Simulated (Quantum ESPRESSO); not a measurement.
# 1T-MnCl2, 1 layer: cutoff convergence, part 3 of 4

Wanted: the cheapest sound input for 1T-MnCl2, 1 layer, from a series that sets result against time.

Quantum ESPRESSO 7.5; plane-wave DFT, PBE, SPMS norm-conserving pseudopotentials.

So far. Step 4 (SCF with pw.x: ecutwfc 60 Ry, ecutrho 240 Ry): Counted from each run's own zero (the Fermi level), the vacuum level differs from the first run's by -0 meV.

### Step 5. SCF with pw.x: ecutwfc 51 Ry, ecutrho 204 Ry

File c3.in:

```
&control
  prefix = 'c3'
  outdir = './out'
  pseudo_dir = './pseudo'
  calculation = 'scf'
  tprnfor = .true.
/
&system
  ibrav = 0
  nat = 3
  ntyp = 2
  ecutwfc = 51
  ecutrho = 204
  occupations = 'smearing'
  smearing = 'fd'
  degauss = 0.004
  assume_isolated = 'esm'
  esm_bc = 'bc1'
  nspin = 2
  starting_magnetization(2) = 0.67
/
&electrons
  conv_thr = 1e-07
  mixing_beta = 0.4
  electron_maxstep = 120
  mixing_mode = 'local-TF'
/
ATOMIC_SPECIES
  Cl  35.4500  17_Cl_7_1.9_1.9_pbe_n_v1.0.upf
  Mn  54.9380  25_Mn_15_1.8_2.3_pbe_n_v1.0.upf
CELL_PARAMETERS angstrom
  3.72000000000000 0.00000000000000 0.00000000000000
  -1.86000000000000 3.22161450207811 0.00000000000000
  0.00000000000000 0.00000000000000 18.95873454046228
ATOMIC_POSITIONS crystal
  Cl  0.666666666667 0.333333333333 -0.051657839722
  Mn  0.000000000000 0.000000000000 0.000000000000
  Cl  0.333333333333 0.666666666667 0.051657839722
K_POINTS automatic
  6 6 1 0 0 0
```

Run with:

```console
> OMP_NUM_THREADS=1 mpirun -n 4 pw.x -nk 2 -in c3.in > c3.out
```

What it wrote:

```text
[banner, memory and clock lines left out]
Program PWSCF v.7.5 starts
[...]
Message from routine setup:
[...]
number of electrons       =        29.00
     number of Kohn-Sham states=           19
     kinetic-energy cutoff     =      51.0000  Ry
     charge density cutoff     =     204.0000  Ry
[...]
number of k points=     7  Fermi-Dirac smearing, width (Ry)=  0.0040
[...]
Dense  grid:    75367 G-vectors     FFT dimensions: (  32,  32, 180)
[...]
negative rho (up, down):  6.971E-04 1.280E-04
     Starting wfcs are   18 randomized atomic wfcs +    1 random wfcs
[...]
negative rho (up, down):  1.598E-04 1.417E-06
[...]
estimated scf accuracy    <       0.77082441 Ry
     total magnetization       =     5.00 Bohr mag/cell
     absolute magnetization    =     5.00 Bohr mag/cell
[...]
estimated scf accuracy    <       0.29687805 Ry
     total magnetization       =     5.00 Bohr mag/cell
     absolute magnetization    =     5.00 Bohr mag/cell
[...]
estimated scf accuracy    <       0.00834905 Ry
     total magnetization       =     5.00 Bohr mag/cell
     absolute magnetization    =     5.00 Bohr mag/cell
[...]
estimated scf accuracy    <       0.02051344 Ry
     total magnetization       =     5.00 Bohr mag/cell
     absolute magnetization    =     5.00 Bohr mag/cell
[...]
estimated scf accuracy    <       0.02062814 Ry
     total magnetization       =     5.00 Bohr mag/cell
     absolute magnetization    =     5.00 Bohr mag/cell
[...]
negative rho (up, down):  2.986E-03 0.000E+00
[...]
estimated scf accuracy    <       0.02103567 Ry
     total magnetization       =     5.00 Bohr mag/cell
     absolute magnetization    =     5.00 Bohr mag/cell
[...]
negative rho (up, down):  7.811E-03 5.701E-08
[...]
estimated scf accuracy    <       0.05900270 Ry
     total magnetization       =     5.00 Bohr mag/cell
     absolute magnetization    =     5.00 Bohr mag/cell
[...]
negative rho (up, down):  1.907E-02 3.598E-05
[...]
estimated scf accuracy    <       0.08971781 Ry
     total magnetization       =     5.00 Bohr mag/cell
     absolute magnetization    =     5.00 Bohr mag/cell
[...]
negative rho (up, down):  5.987E-03 9.108E-07
[...]
estimated scf accuracy    <       0.14816847 Ry
     total magnetization       =     5.00 Bohr mag/cell
     absolute magnetization    =     5.00 Bohr mag/cell
[...]
negative rho (up, down):  0.000E+00 1.112E-03
[...]
estimated scf accuracy    <       0.09712484 Ry
     total magnetization       =     5.00 Bohr mag/cell
     absolute magnetization    =     5.00 Bohr mag/cell
[...]
negative rho (up, down):  6.145E-04 4.261E-03
[...]
estimated scf accuracy    <       0.03401572 Ry
     total magnetization       =     5.00 Bohr mag/cell
     absolute magnetization    =     5.00 Bohr mag/cell
[...]
negative rho (up, down):  2.767E-05 1.557E-03
[...]
estimated scf accuracy    <       0.12757748 Ry
     total magnetization       =     5.00 Bohr mag/cell
     absolute magnetization    =     5.01 Bohr mag/cell
[...]
estimated scf accuracy    <       0.07562442 Ry
     total magnetization       =     5.00 Bohr mag/cell
     absolute magnetization    =     5.01 Bohr mag/cell
[...]
estimated scf accuracy    <       0.00070485 Ry
     total magnetization       =     5.00 Bohr mag/cell
     absolute magnetization    =     5.00 Bohr mag/cell
[...]
estimated scf accuracy    <       0.00081617 Ry
     total magnetization       =     5.00 Bohr mag/cell
     absolute magnetization    =     5.00 Bohr mag/cell
[...]
negative rho (up, down):  0.000E+00 9.223E-08
[...]
estimated scf accuracy    <       0.00037991 Ry
     total magnetization       =     5.00 Bohr mag/cell
     absolute magnetization    =     5.00 Bohr mag/cell
[...]
negative rho (up, down):  7.453E-04 7.740E-04
[...]
estimated scf accuracy    <       0.00039661 Ry
     total magnetization       =     5.00 Bohr mag/cell
     absolute magnetization    =     5.00 Bohr mag/cell
[...]
negative rho (up, down):  2.779E-04 3.502E-04
[...]
estimated scf accuracy    <       0.00251380 Ry
     total magnetization       =     5.00 Bohr mag/cell
     absolute magnetization    =     5.00 Bohr mag/cell
[...]
negative rho (up, down):  1.836E-05 3.204E-05
[...]
estimated scf accuracy    <       0.00218797 Ry
     total magnetization       =     5.00 Bohr mag/cell
     absolute magnetization    =     5.00 Bohr mag/cell
[...]
negative rho (up, down):  2.110E-08 7.047E-07
[...]
estimated scf accuracy    <       0.00140018 Ry
     total magnetization       =     5.00 Bohr mag/cell
     absolute magnetization    =     5.00 Bohr mag/cell
[...]
negative rho (up, down):  1.092E-03 1.331E-03
[...]
estimated scf accuracy    <       0.00388120 Ry
     total magnetization       =     5.00 Bohr mag/cell
     absolute magnetization    =     5.00 Bohr mag/cell
[...]
negative rho (up, down):  9.909E-04 1.248E-03
[...]
estimated scf accuracy    <       0.00047867 Ry
     total magnetization       =     5.00 Bohr mag/cell
     absolute magnetization    =     5.00 Bohr mag/cell
[...]
negative rho (up, down):  5.113E-04 6.805E-04
[...]
estimated scf accuracy    <       0.00036229 Ry
     total magnetization       =     5.00 Bohr mag/cell
     absolute magnetization    =     5.00 Bohr mag/cell
[...]
negative rho (up, down):  4.868E-04 5.851E-04
[...]
estimated scf accuracy    <       0.00037165 Ry
     total magnetization       =     5.00 Bohr mag/cell
     absolute magnetization    =     5.00 Bohr mag/cell
[...]
negative rho (up, down):  3.272E-04 3.978E-04
[...]
estimated scf accuracy    <       0.00010160 Ry
     total magnetization       =     5.00 Bohr mag/cell
     absolute magnetization    =     5.00 Bohr mag/cell
[...]
negative rho (up, down):  1.936E-04 2.579E-04
[...]
estimated scf accuracy    <       0.00001997 Ry
     total magnetization       =     5.00 Bohr mag/cell
     absolute magnetization    =     5.00 Bohr mag/cell
[...]
negative rho (up, down):  2.430E-05 6.617E-05
[...]
estimated scf accuracy    <       0.00000533 Ry
     total magnetization       =     5.00 Bohr mag/cell
     absolute magnetization    =     5.00 Bohr mag/cell
[...]
negative rho (up, down):  0.000E+00 8.689E-06
[...]
estimated scf accuracy    <       0.00000184 Ry
     total magnetization       =     5.00 Bohr mag/cell
     absolute magnetization    =     5.00 Bohr mag/cell
[...]
negative rho (up, down):  1.518E-10 1.054E-05
[...]
estimated scf accuracy    <       0.00000024 Ry
     total magnetization       =     5.00 Bohr mag/cell
     absolute magnetization    =     5.00 Bohr mag/cell
[...]
negative rho (up, down):  0.000E+00 4.199E-06
[...]
estimated scf accuracy    <       0.00000013 Ry
     total magnetization       =     5.00 Bohr mag/cell
     absolute magnetization    =     5.00 Bohr mag/cell
[...]
the Fermi energy is    -4.5438 ev
!    total energy              =    -276.95070211 Ry
     estimated scf accuracy    <       0.00000002 Ry
     smearing contrib. (-TS)   =      -0.00000039 Ry
     internal energy E=F+TS    =    -276.95070172 Ry
[...]
one-electron contribution =     322.96954952 Ry
     hartree contribution      =    -164.56290221 Ry
     xc contribution           =     -52.12895554 Ry
     ewald contribution        =    -383.22839350 Ry
     total magnetization       =     5.00 Bohr mag/cell
     absolute magnetization    =     5.00 Bohr mag/cell
     convergence has been achieved in  31 iterations
[...]
Total force =     0.179125     Total SCF correction =     0.000221
[...]
```

Elapsed: 40 s, on 4 MPI ranks of Arm Neoverse V1, shared host; peak memory 0.4 GiB; 2.7 min of CPU time.

Numbers from this step:

```
free energy                                                    : -3768.1063 eV
Fermi energy                                                   : -4.544 eV
site moments                                                   : 0.152, 4.153, 0.152 μB
vacuum line at the lower end of the cell, over the Fermi level : 4.544 eV
vacuum line at the upper end of the cell, over the Fermi level : 4.544 eV
```

The program's own clock; routines nest. Time by routine:

```
     routine  wall time (s)  calls
       PWSCF          39.31      1
   electrons           38.6      1
     c_bands          27.97     31
     cegterg          24.13    217
       h_psi          18.66   1571
        fftw          15.05  32625
    vloc_psi          14.99   1571
     mix_rho           5.69     31
        ffts           2.93   3440
    sum_band            2.7     31
    v_of_rho           2.01     32
  add_vuspsi           1.81   1571
      calbec           1.81   1599
h_psi:calbec           1.76   1571
```

Counted from each run's own zero (the Fermi level), the vacuum level differs from the first run's by -13 meV.

### Step 6. Ground state: ecutwfc 42 Ry, ecutrho 168 Ry

c4.in, as its differences from the input of step 5:

```diff
@@ -1,3 +1,3 @@
 &control
-  prefix = 'c3'
+  prefix = 'c4'
   outdir = './out'
@@ -11,4 +11,4 @@
   ntyp = 2
-  ecutwfc = 51
-  ecutrho = 204
+  ecutwfc = 42
+  ecutrho = 168
   occupations = 'smearing'
```

Run with:

```console
> OMP_NUM_THREADS=1 mpirun -n 4 pw.x -nk 2 -in c4.in > c4.out
```

What it wrote:

```text
[banner, memory and clock lines left out]
Program PWSCF v.7.5 starts
[...]
Message from routine setup:
[...]
number of electrons       =        29.00
     number of Kohn-Sham states=           19
     kinetic-energy cutoff     =      42.0000  Ry
     charge density cutoff     =     168.0000  Ry
[...]
number of k points=     7  Fermi-Dirac smearing, width (Ry)=  0.0040
[...]
Dense  grid:    56625 G-vectors     FFT dimensions: (  30,  30, 150)
[...]
negative rho (up, down):  5.156E-03 9.434E-04
     Starting wfcs are   18 randomized atomic wfcs +    1 random wfcs
[...]
negative rho (up, down):  2.648E-03 3.893E-04
[...]
estimated scf accuracy    <       0.85000441 Ry
     total magnetization       =     5.00 Bohr mag/cell
     absolute magnetization    =     5.00 Bohr mag/cell
[...]
negative rho (up, down):  1.337E-08 8.916E-07
[...]
estimated scf accuracy    <       0.32973910 Ry
     total magnetization       =     5.00 Bohr mag/cell
     absolute magnetization    =     5.00 Bohr mag/cell
[...]
estimated scf accuracy    <       0.00475127 Ry
     total magnetization       =     5.00 Bohr mag/cell
     absolute magnetization    =     5.00 Bohr mag/cell
[...]
estimated scf accuracy    <       0.01676287 Ry
     total magnetization       =     5.00 Bohr mag/cell
     absolute magnetization    =     5.00 Bohr mag/cell
[...]
negative rho (up, down):  1.123E-08 1.714E-08
[...]
estimated scf accuracy    <       0.01610644 Ry
     total magnetization       =     5.00 Bohr mag/cell
     absolute magnetization    =     5.00 Bohr mag/cell
[...]
estimated scf accuracy    <       0.00059291 Ry
     total magnetization       =     5.00 Bohr mag/cell
     absolute magnetization    =     5.00 Bohr mag/cell
[...]
estimated scf accuracy    <       0.00093341 Ry
     total magnetization       =     5.00 Bohr mag/cell
     absolute magnetization    =     5.00 Bohr mag/cell
[...]
estimated scf accuracy    <       0.00049484 Ry
     total magnetization       =     5.00 Bohr mag/cell
     absolute magnetization    =     5.00 Bohr mag/cell
[...]
estimated scf accuracy    <       0.00021406 Ry
     total magnetization       =     5.00 Bohr mag/cell
     absolute magnetization    =     5.00 Bohr mag/cell
[...]
negative rho (up, down):  6.139E-09 1.628E-05
[...]
estimated scf accuracy    <       0.00016141 Ry
     total magnetization       =     5.00 Bohr mag/cell
     absolute magnetization    =     5.00 Bohr mag/cell
[...]
negative rho (up, down):  0.000E+00 1.623E-06
[...]
estimated scf accuracy    <       0.00135174 Ry
     total magnetization       =     5.00 Bohr mag/cell
     absolute magnetization    =     5.00 Bohr mag/cell
[...]
estimated scf accuracy    <       0.00020623 Ry
     total magnetization       =     5.00 Bohr mag/cell
     absolute magnetization    =     5.00 Bohr mag/cell
[...]
negative rho (up, down):  0.000E+00 1.191E-05
[...]
estimated scf accuracy    <       0.00001566 Ry
     total magnetization       =     5.00 Bohr mag/cell
     absolute magnetization    =     5.00 Bohr mag/cell
[...]
negative rho (up, down):  6.833E-10 3.759E-05
[...]
estimated scf accuracy    <       0.00000341 Ry
     total magnetization       =     5.00 Bohr mag/cell
     absolute magnetization    =     5.00 Bohr mag/cell
[...]
negative rho (up, down):  0.000E+00 1.968E-05
[...]
estimated scf accuracy    <       0.00001581 Ry
     total magnetization       =     5.00 Bohr mag/cell
     absolute magnetization    =     5.00 Bohr mag/cell
[...]
negative rho (up, down):  0.000E+00 5.132E-06
[...]
estimated scf accuracy    <       0.00000127 Ry
     total magnetization       =     5.00 Bohr mag/cell
     absolute magnetization    =     5.00 Bohr mag/cell
[...]
estimated scf accuracy    <       0.00000442 Ry
     total magnetization       =     5.00 Bohr mag/cell
     absolute magnetization    =     5.00 Bohr mag/cell
[...]
estimated scf accuracy    <       0.00000036 Ry
     total magnetization       =     5.00 Bohr mag/cell
     absolute magnetization    =     5.00 Bohr mag/cell
[...]
the Fermi energy is    -4.4807 ev
!    total energy              =    -276.55516751 Ry
     estimated scf accuracy    <       0.00000006 Ry
     smearing contrib. (-TS)   =      -0.00000079 Ry
     internal energy E=F+TS    =    -276.55516672 Ry
[...]
one-electron contribution =     324.50288225 Ry
     hartree contribution      =    -165.91797012 Ry
     xc contribution           =     -51.91168535 Ry
     ewald contribution        =    -383.22839350 Ry
     total magnetization       =     5.00 Bohr mag/cell
     absolute magnetization    =     5.00 Bohr mag/cell
     convergence has been achieved in  19 iterations
[...]
Total force =     0.173809     Total SCF correction =     0.000786
[...]
```

Wall time 27 s (4 MPI ranks); peak memory 0.33 GiB; 1.8 min of CPU time.

Numbers from this step:

| Item | Value |
| --- | --- |
| free energy | -3762.7247 eV |
| Fermi energy | -4.481 eV |
| site moments | 0.1556, 4.098, 0.1556 μB |
| vacuum line at the lower end of the cell, over the Fermi level | 4.481 eV |
| vacuum line at the upper end of the cell, over the Fermi level | 4.481 eV |

The program's own clock; routines nest. Time by routine:

| routine | wall time (s) | calls |
| --- | --- | --- |
| PWSCF | 26.61 | 1 |
| electrons | 25.97 | 1 |
| c_bands | 20.2 | 19 |
| cegterg | 18.46 | 136 |
| h_psi | 15.35 | 1122 |
| fftw | 13.82 | 23221 |
| vloc_psi | 13.36 | 1122 |
| mix_rho | 2.84 | 19 |
| sum_band | 1.85 | 19 |
| ffts | 1.65 | 1998 |
| calbec | 1.01 | 1150 |
| v_of_rho | 1 | 20 |
| h_psi:calbec | 0.97 | 1122 |
| add_vuspsi | 0.97 | 1122 |

Counted from each run's own zero (the Fermi level), the vacuum level differs from the first run's by -76 meV.

### Step 7. Self-consistent run: ecutwfc 33 Ry, ecutrho 132 Ry

c5.in, as its differences from the input of step 6:

```diff
@@ -1,3 +1,3 @@
 &control
-  prefix = 'c4'
+  prefix = 'c5'
   outdir = './out'
@@ -11,4 +11,4 @@
   ntyp = 2
-  ecutwfc = 42
-  ecutrho = 168
+  ecutwfc = 33
+  ecutrho = 132
   occupations = 'smearing'
```

Run with:

```console
> OMP_NUM_THREADS=1 mpirun -n 4 pw.x -nk 2 -in c5.in > c5.out
```

What it wrote:

```text
[banner, memory and clock lines left out]
Program PWSCF v.7.5 starts
[...]
Message from routine setup:
[...]
number of electrons       =        29.00
     number of Kohn-Sham states=           19
     kinetic-energy cutoff     =      33.0000  Ry
     charge density cutoff     =     132.0000  Ry
[...]
number of k points=     7  Fermi-Dirac smearing, width (Ry)=  0.0040
[...]
Dense  grid:    39077 G-vectors     FFT dimensions: (  25,  25, 135)
[...]
negative rho (up, down):  2.170E-02 3.915E-03
     Starting wfcs are   18 randomized atomic wfcs +    1 random wfcs
[...]
negative rho (up, down):  1.192E-02 2.078E-03
[...]
estimated scf accuracy    <       1.31877041 Ry
     total magnetization       =     5.00 Bohr mag/cell
     absolute magnetization    =     5.00 Bohr mag/cell
[...]
negative rho (up, down):  1.132E-04 1.337E-09
[...]
estimated scf accuracy    <       0.54355196 Ry
     total magnetization       =     5.00 Bohr mag/cell
     absolute magnetization    =     5.00 Bohr mag/cell
[...]
estimated scf accuracy    <       0.01068672 Ry
     total magnetization       =     5.00 Bohr mag/cell
     absolute magnetization    =     5.00 Bohr mag/cell
[...]
estimated scf accuracy    <       0.00940287 Ry
     total magnetization       =     5.00 Bohr mag/cell
     absolute magnetization    =     5.00 Bohr mag/cell
[...]
estimated scf accuracy    <       0.00981331 Ry
     total magnetization       =     5.00 Bohr mag/cell
     absolute magnetization    =     5.00 Bohr mag/cell
[...]
estimated scf accuracy    <       0.00580121 Ry
     total magnetization       =     5.00 Bohr mag/cell
     absolute magnetization    =     5.00 Bohr mag/cell
[...]
estimated scf accuracy    <       0.00043484 Ry
     total magnetization       =     5.00 Bohr mag/cell
     absolute magnetization    =     5.00 Bohr mag/cell
[...]
estimated scf accuracy    <       0.00015086 Ry
     total magnetization       =     5.00 Bohr mag/cell
     absolute magnetization    =     5.00 Bohr mag/cell
[...]
estimated scf accuracy    <       0.00015846 Ry
     total magnetization       =     5.00 Bohr mag/cell
     absolute magnetization    =     5.00 Bohr mag/cell
[...]
estimated scf accuracy    <       0.00034788 Ry
     total magnetization       =     5.00 Bohr mag/cell
     absolute magnetization    =     5.00 Bohr mag/cell
[...]
estimated scf accuracy    <       0.00134104 Ry
     total magnetization       =     5.00 Bohr mag/cell
     absolute magnetization    =     5.00 Bohr mag/cell
[...]
estimated scf accuracy    <       0.00013026 Ry
     total magnetization       =     5.00 Bohr mag/cell
     absolute magnetization    =     5.00 Bohr mag/cell
[...]
estimated scf accuracy    <       0.00023058 Ry
     total magnetization       =     5.00 Bohr mag/cell
     absolute magnetization    =     5.00 Bohr mag/cell
[...]
negative rho (up, down):  0.000E+00 1.470E-08
[...]
estimated scf accuracy    <       0.00010297 Ry
     total magnetization       =     5.00 Bohr mag/cell
     absolute magnetization    =     5.00 Bohr mag/cell
[...]
negative rho (up, down):  0.000E+00 3.551E-08
[...]
estimated scf accuracy    <       0.00008169 Ry
     total magnetization       =     5.00 Bohr mag/cell
     absolute magnetization    =     5.00 Bohr mag/cell
[...]
negative rho (up, down):  0.000E+00 1.673E-08
[...]
estimated scf accuracy    <       0.00000561 Ry
     total magnetization       =     5.00 Bohr mag/cell
     absolute magnetization    =     5.00 Bohr mag/cell
[...]
estimated scf accuracy    <       0.00000389 Ry
     total magnetization       =     5.00 Bohr mag/cell
     absolute magnetization    =     5.00 Bohr mag/cell
[...]
negative rho (up, down):  0.000E+00 3.742E-07
[...]
estimated scf accuracy    <       0.00000013 Ry
     total magnetization       =     5.00 Bohr mag/cell
     absolute magnetization    =     5.00 Bohr mag/cell
[...]
estimated scf accuracy    <       0.00000043 Ry
     total magnetization       =     5.00 Bohr mag/cell
     absolute magnetization    =     5.00 Bohr mag/cell
[...]
the Fermi energy is    -4.1602 ev
!    total energy              =    -275.44089393 Ry
     estimated scf accuracy    <       0.00000003 Ry
     smearing contrib. (-TS)   =      -0.00001609 Ry
     internal energy E=F+TS    =    -275.44087784 Ry
[...]
one-electron contribution =     328.59347635 Ry
     hartree contribution      =    -169.43467010 Ry
     xc contribution           =     -51.37129059 Ry
     ewald contribution        =    -383.22839350 Ry
     total magnetization       =     5.00 Bohr mag/cell
     absolute magnetization    =     5.00 Bohr mag/cell
     convergence has been achieved in  20 iterations
[...]
Total force =     0.163615     Total SCF correction =     0.000114
[...]
```

Wall time 17 s (4 MPI ranks); peak memory 0.28 GiB.

Numbers from this step:

- free energy: -3747.5643 eV
- energy at zero smearing: -3747.5642 eV
- Fermi energy: -4.160 eV
- site moments: 0.1569, 3.953, 0.1569 μB
- vacuum line at the lower end of the cell, over the Fermi level: 4.160 eV
- vacuum line at the upper end of the cell, over the Fermi level: 4.160 eV

The program's own clock; routines nest. Time by routine:

| routine | wall time (s) | calls |
| --- | --- | --- |
| PWSCF | 15.99 | 1 |
| electrons | 15.46 | 1 |
| c_bands | 11.84 | 20 |
| cegterg | 10.58 | 140 |
| h_psi | 8.43 | 1062 |
| fftw | 7.36 | 22654 |
| vloc_psi | 7.1 | 1062 |
| mix_rho | 1.78 | 20 |
| sum_band | 1.14 | 20 |
| ffts | 0.97 | 1949 |
| calbec | 0.68 | 1090 |
| h_psi:calbec | 0.65 | 1062 |
| add_vuspsi | 0.64 | 1062 |
| v_of_rho | 0.63 | 21 |

Counted from each run's own zero (the Fermi level), the vacuum level differs from the first run's by -397 meV.

(Part 3 of 4 ends here.)

[Logs are printed without paths, hosts, clocks, repeated set-up lines and the standing remarks that a program may print on its own settings, such as how far it seeks lower states.]

[Hosts, paths, dates, database ids (printed as entryN), source tags and the programs' standing remarks are cut or masked in the printed files.]

[Maps of the electrostatic potential energy from the unnamed code leave out the sawtooth potential of an applied field or a dipole correction, so their vacuum need not be flat; planar profiles and work functions include it.]
